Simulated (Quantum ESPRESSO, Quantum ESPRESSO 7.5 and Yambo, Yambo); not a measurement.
**Quasiparticle gap of WSe2 in Yambo**

Wanted: ground state, empty states, screening and self-energy for WSe2.

Calculated with Quantum ESPRESSO 7.5 and Yambo 5.3.0; PBE and many-body steps on it, plane waves.

Most raw output is cut from this account.

## (1) The structure

The cell holds 3 atoms: 1 W and 2 Se. Cell: a = 3.322 Å, b = 3.322 Å, c = 16.000 Å, α = 90.0°, β = 90.0°, γ = 120.0°. Vacuum lies along c.

Coordinates:

```cif
data_structure
_symmetry_space_group_name_H-M 'P 1'
_symmetry_Int_Tables_number 1
_cell_length_a 3.3223
_cell_length_b 3.3223
_cell_length_c 16.0000
_cell_angle_alpha 90.000
_cell_angle_beta 90.000
_cell_angle_gamma 120.000
_cell_volume 152.94
loop_
_atom_site_label
_atom_site_type_symbol
_atom_site_fract_x
_atom_site_fract_y
_atom_site_fract_z
_atom_site_occupancy
W1 W 0.33333 0.66667 0.50000 1
Se2 Se 0.66667 0.33333 0.60491 1
Se3 Se 0.66667 0.33333 0.39509 1
```

The structure was relaxed with PBE. The runs that relaxed it are not among those shown. Spin-orbit coupling is left out unless a step names it.

## (2) Ground state

This step: Quantum ESPRESSO 7.5; DFT, PBE, plane waves, norm-conserving pseudopotentials.

The ground-state density comes first.

Contents of pw.in:

```
&control
  calculation = 'scf'
  prefix = 'x'
  outdir = 'o'
  pseudo_dir = 'pseudo'
/
&system
  ibrav = 0
  nat = 3
  ntyp = 2
  ecutwfc = 104.0
  nbnd = 36
  force_symmorphic = .true.
/
&electrons
  conv_thr = 1e-10
  electron_maxstep = 80
  mixing_beta = 0.5
/
ATOMIC_SPECIES
  W 183.84 W.upf
  Se 78.971 Se.upf
CELL_PARAMETERS angstrom
  3.3222560070 0.0000000002 0.0000000000
  -1.6611280037 2.8771580998 0.0000000000
  0.0000000000 0.0000000000 16.0000000000
ATOMIC_POSITIONS crystal
  W 0.3333333333 0.6666666667 0.5000000000
  Se 0.6666666667 0.3333333333 0.6049054834
  Se 0.6666666667 0.3333333333 0.3950945166
K_POINTS automatic
  12 12 1 0 0 0
```

Command:

```console
$ OMP_NUM_THREADS=1 mpirun -n 8 pw.x -nk 8 -in pw.in > pw.out
```

The job ended after 34 s (8 MPI ranks of Intel Xeon 6975P-C (Granite Rapids), shared host; peak memory 1.6 GiB; 4.5 min of CPU time).

This step gave:

```
total energy               : -20474.9274 eV
gap                        : 1.543 eV
k of the valence top       : 0.3333, 0.3333, 0
k of the conduction bottom : 0.3333, 0.3333, 0
least direct gap           : 1.543 eV
```

The gap is direct, at (0.333, 0.333, 0.000).

## (3) Bands along the symmetry lines

The cheap functional maps the bands first; the places of the edges decide which points the dearer methods must see.

Contents of pw.in:

```
&control
  calculation = 'bands'
  prefix = 'x'
  outdir = 'o'
  pseudo_dir = 'pseudo'
/
&system
  ibrav = 0
  nat = 3
  ntyp = 2
  ecutwfc = 104.0
  nbnd = 37
  force_symmorphic = .true.
/
&electrons
  conv_thr = 1e-9
  electron_maxstep = 80
  diago_full_acc = .true.
  diago_thr_init = 5e-6
/
ATOMIC_SPECIES
  W 183.84 W.upf
  Se 78.971 Se.upf
CELL_PARAMETERS angstrom
  3.3222560070 0.0000000002 0.0000000000
  -1.6611280037 2.8771580998 0.0000000000
  0.0000000000 0.0000000000 16.0000000000
ATOMIC_POSITIONS crystal
  W 0.3333333333 0.6666666667 0.5000000000
  Se 0.6666666667 0.3333333333 0.6049054834
  Se 0.6666666667 0.3333333333 0.3950945166
K_POINTS crystal
  25
  0.00000000 0.00000000 0.00000000 1
  0.06250000 0.00000000 0.00000000 1
  0.12500000 0.00000000 0.00000000 1
  0.18750000 0.00000000 0.00000000 1
  0.25000000 0.00000000 0.00000000 1
  0.31250000 0.00000000 0.00000000 1
  0.37500000 0.00000000 0.00000000 1
  0.43750000 0.00000000 0.00000000 1
  0.50000000 0.00000000 0.00000000 1
  0.47916667 0.04166667 0.00000000 1
  0.45833333 0.08333333 0.00000000 1
  0.43750000 0.12500000 0.00000000 1
  0.41666666 0.16666666 0.00000000 1
  0.39583333 0.20833333 0.00000000 1
  0.37500000 0.25000000 0.00000000 1
  0.35416666 0.29166666 0.00000000 1
  0.33333333 0.33333333 0.00000000 1
  0.29166666 0.29166666 0.00000000 1
  0.25000000 0.25000000 0.00000000 1
  0.20833333 0.20833333 0.00000000 1
  0.16666666 0.16666666 0.00000000 1
  0.12500000 0.12500000 0.00000000 1
  0.08333333 0.08333333 0.00000000 1
  0.04166667 0.04166667 0.00000000 1
  0.00000000 0.00000000 0.00000000 1
```

Wall time 10 s (8 MPI ranks); peak memory 1.3 GiB.

This step gave:

| Item | Value |
| --- | --- |
| gap | 1.543 eV |
| k of the valence top | 0.3333, 0.3333, 0 |
| k of the conduction bottom | 0.3333, 0.3333, 0 |
| least direct gap | 1.543 eV |

The gap is 1.543 eV, as in the run before at this level.

Electronic bands along the path, in eV, zero at the top of the highest filled band:

```tsv
point	band 28	band 29	band 30	band 31	band 32	band 33	band 34	band 35
Γ	-2.15	-1.24	-1.24	-0.32	2.89	2.89	3.05	3.05
halfway	-2.26	-1.66	-1.60	-0.92	1.92	2.35	2.72	3.86
M	-2.96	-2.13	-0.98	-0.95	2.34	2.71	3.67	4.33
halfway	-3.22	-2.70	-2.14	-0.38	2.12	2.96	3.32	4.27
K	-3.73	-3.25	-2.33	0.00	1.54	2.82	3.44	4.83
halfway	-3.13	-2.00	-1.32	-0.79	1.68	2.40	2.53	4.14
Γ	-2.15	-1.24	-1.24	-0.32	2.89	2.89	3.05	3.05
```

## (4) Empty states on the mesh, 6×6×1 mesh, 102 bands

The sums over transitions need many empty states on a uniform mesh; this step solves for them.

Contents of pw.in:

```
&control
  calculation = 'nscf'
  prefix = 'x'
  outdir = 'o'
  pseudo_dir = 'pseudo'
/
&system
  ibrav = 0
  nat = 3
  ntyp = 2
  ecutwfc = 104.0
  nbnd = 102
  force_symmorphic = .true.
/
&electrons
  conv_thr = 1e-9
  electron_maxstep = 80
  diago_full_acc = .true.
  diago_thr_init = 5e-6
/
ATOMIC_SPECIES
  W 183.84 W.upf
  Se 78.971 Se.upf
CELL_PARAMETERS angstrom
  3.3222560070 0.0000000002 0.0000000000
  -1.6611280037 2.8771580998 0.0000000000
  0.0000000000 0.0000000000 16.0000000000
ATOMIC_POSITIONS crystal
  W 0.3333333333 0.6666666667 0.5000000000
  Se 0.6666666667 0.3333333333 0.6049054834
  Se 0.6666666667 0.3333333333 0.3950945166
K_POINTS automatic
  6 6 1 0 0 0
```

Command:

```console
$ OMP_NUM_THREADS=1 mpirun -n 8 pw.x -nk 4 -in pw.in > pw.out
```

The job ended after 19 s (8 MPI ranks; peak memory 1.2 GiB).

Numbers from this step:

* gap: 1.543 eV
* k of the valence top: 0.3333, 0.3333, 0
* k of the conduction bottom: 0.3333, 0.3333, 0
* least direct gap: 1.543 eV
* k points computed: 7
* lowest point of the top converged band, above the valence top: 31.69 eV

On this mesh the gap is 1.543 eV.

## (5) Conversion and set-up

This step: Yambo 5.3.0; conversion and set-up on PBE, plane waves, norm-conserving pseudopotentials.

The states are converted to the many-body program's format and the q mesh is built.

Command:

```console
$ (cd o/x.save; p2y > p2y.log; mv SAVE ../..); yambo > setup.log
```

## (6) Screening and self-energy, 6×6×1 mesh, 102 bands, screening to 108.8 eV

G0W0 replaces the xc potential by the self-energy, built once from these orbitals. Only a window of levels is corrected, while the sums run over the empty bands that the input names.

This step: G0W0 on PBE, plane waves, norm-conserving pseudopotentials.

Contents of gw1.in:

```
HF_and_locXC
gw0
dyson
ppa
em1d
rim_cut
rim_w
RandQpts= 3000000
RandGvec= 100 RL
CUTGeo= "slab z"
RandGvecW= 9 RL
EXXRLvcs= 104 Ry
VXCRLvcs= 416 Ry
Chimod= "HARTREE"
% BndsRnXp
 1 | 102 |
%
NGsBlkXp= 8 Ry
% LongDrXp
 1 | 1 | 0 |
%
% GbndRnge
 1 | 102 |
%
DysSolver= "n"
ExtendOut
PPAPntXp= 27.21138 eV
% QPkrange
 7 | 7 | 30 | 33 |
 1 | 1 | 30 | 33 |
%
```

Command:

```console
$ OMP_NUM_THREADS=2 mpirun -n 4 yambo -F gw1.in -J gw1 -C gw1 > gw1.log
```

Numbers from this step:

| Item | Value |
| --- | --- |
| G0W0 gap on the points computed | 2.446 eV |
| starting gap on the mesh | 1.543 eV |
| k of the valence top | 0.3333, 0.3333, 0 |
| k of the conduction bottom | 0.3333, 0.3333, 0 |
| least direct G0W0 gap on the computed points | 2.446 eV |
| Z at the valence top | 0.7485 |
| Z at the conduction bottom | 0.7438 |

The gap on the mesh goes from 1.54 eV to 2.45 eV, a correction of +0.90 eV.

Limits: finite bands, cutoff and mesh; no spin-orbit coupling. v1 is the top filled band, c1 the lowest empty one. Levels before and after the correction, in eV, zero at the valence-band top of each column:

```tsv
	conduction bottom	valence top
Kohn-Sham	1.54	0.00
G0W0	2.45	0.00
```

```tsv
	level	energy (eV)
Kohn-Sham	(0.333 0.333 0) v2	-2.333
Kohn-Sham	(0.333 0.333 0) v1	0.000
Kohn-Sham	(0.333 0.333 0) c1	1.543
Kohn-Sham	(0.333 0.333 0) c2	2.821
G0W0	(0.333 0.333 0) v2	-2.788
G0W0	(0.333 0.333 0) v1	0.000
G0W0	(0.333 0.333 0) c1	2.446
G0W0	(0.333 0.333 0) c2	3.646
```

## (7) Where the time went

Times are wall times on the hardware named with each run, good to a factor of about two.

```tsv
step	time	memory (GiB)
ground state	34 s	1.6
bands along the symmetry lines	10 s	1.3
empty states on the mesh	19 s	1.2
```

## (8) Outcome

- PBE gap: 1.54 eV, direct
- G0W0 gap on the mesh: 2.45 eV
- GW settings: 6×6×1 mesh, 102 bands, screening to 108.8 eV, Godby-Needs plasmon pole
- known limits: not at the basis limit; no spin-orbit coupling

In words: G0W0 moves the gap on the mesh from 1.54 eV to 2.45 eV (+0.90 eV), with Z of 0.75 and 0.74 at the edges. Only 2 of the mesh's irreducible points were corrected, so a valley elsewhere could overtake. The dearest step here is «screening and self-energy». Bands and cutoff are finite, so the gap is not at the basis limit. The miss can reach some tenths of an eV and take either sign; the mesh is an error of its own. In the G0W0 run levels were corrected at 2 k points alone, so a gap called «on the mesh» is the least over those, and an edge elsewhere would be missed. The many-body steps are scalar-relativistic: spin-orbit coupling is not in them.

[Paths, hosts, dates, memory and timing lines, banners, echoed tables and standing remarks are left out of the program output.]

[Logs are printed without paths, hosts, clocks, repeated set-up lines and the standing remarks that a program may print on its own settings, such as how far it seeks lower states.]

[Runs of the session that timed out or met a known fault of the program may be left out.]

[Hosts, paths, dates, database ids (printed as entryN), source tags and the programs' standing remarks are cut or masked in the printed files.]
